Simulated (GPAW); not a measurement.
# Calculated records

```json
{"subject": "2H-CrTe2 monolayer: work function by functional and basis", "lattice_ang": [[3.4714, 0.0, 0.0], [-1.7357, 3.0063, 0.0], [0.0, 0.0, 19.4105]], "atoms": [["Te", 0.3333, 0.6667, 0.4121], ["Cr", 1.0, 0.0, 0.5], ["Te", 0.3333, 0.6667, 0.5879]], "method": "GPAW, PAW setups; slab in vacuum (and 2 further levels or steps)", "program": "GPAW 26.7.0", "settings_of_one_run": "mode pw, cutoff 400 eV, PBE, k mesh (9, 9), fermi-dirac smearing, smearing width 0.05 eV, nbands 160, dipole on, probe 5.8 Å, vac 8 Å", "cost": "10 runs, 5.4 min in all on 1 thread of INTEL XEON PLATINUM 8581C at 2.30GHz (Emerald Rapids), shared host (the runs of this entry)", "notes": "This run has no spin polarisation, although Cr can carry a moment. Work functions of a gapped slab move with the place of the Fermi level in the gap; over the runs without a planted fault the highest filled level on the mesh lies 4.72 (RPBE) to 5.17 eV (vdW-DF2) under the upper vacuum level. The runs had no spin polarisation, so a magnetic state, which thin layers of d-metal atoms can have, wasn’t tested. The layer’s cell and atoms come from the relaxation; spin-orbit coupling and temperature are left out.", "results": {"work_function_upper_and_lower_face_fermi_level_placed_in_the_gap_by_the_smearing": "4.570 and 4.580 eV", "ionisation_energy_from_the_upper_face_highest_filled_level_on_the_mesh": "4.83 eV", "electron_affinity_from_the_upper_face_lowest_empty_kohn_sham_level_on_the_mesh": "4.31 eV", "dipole_along_the_normal": "5.1e-5 e Å, near the numerical noise"}}
```

[Logs are printed without paths, hosts, clocks, repeated set-up lines and the standing remarks that a program may print on its own settings, such as how far it seeks lower states.]

[Hosts, paths, dates, database ids (printed as entryN), source tags and the programs' standing remarks are cut or masked in the printed files.]
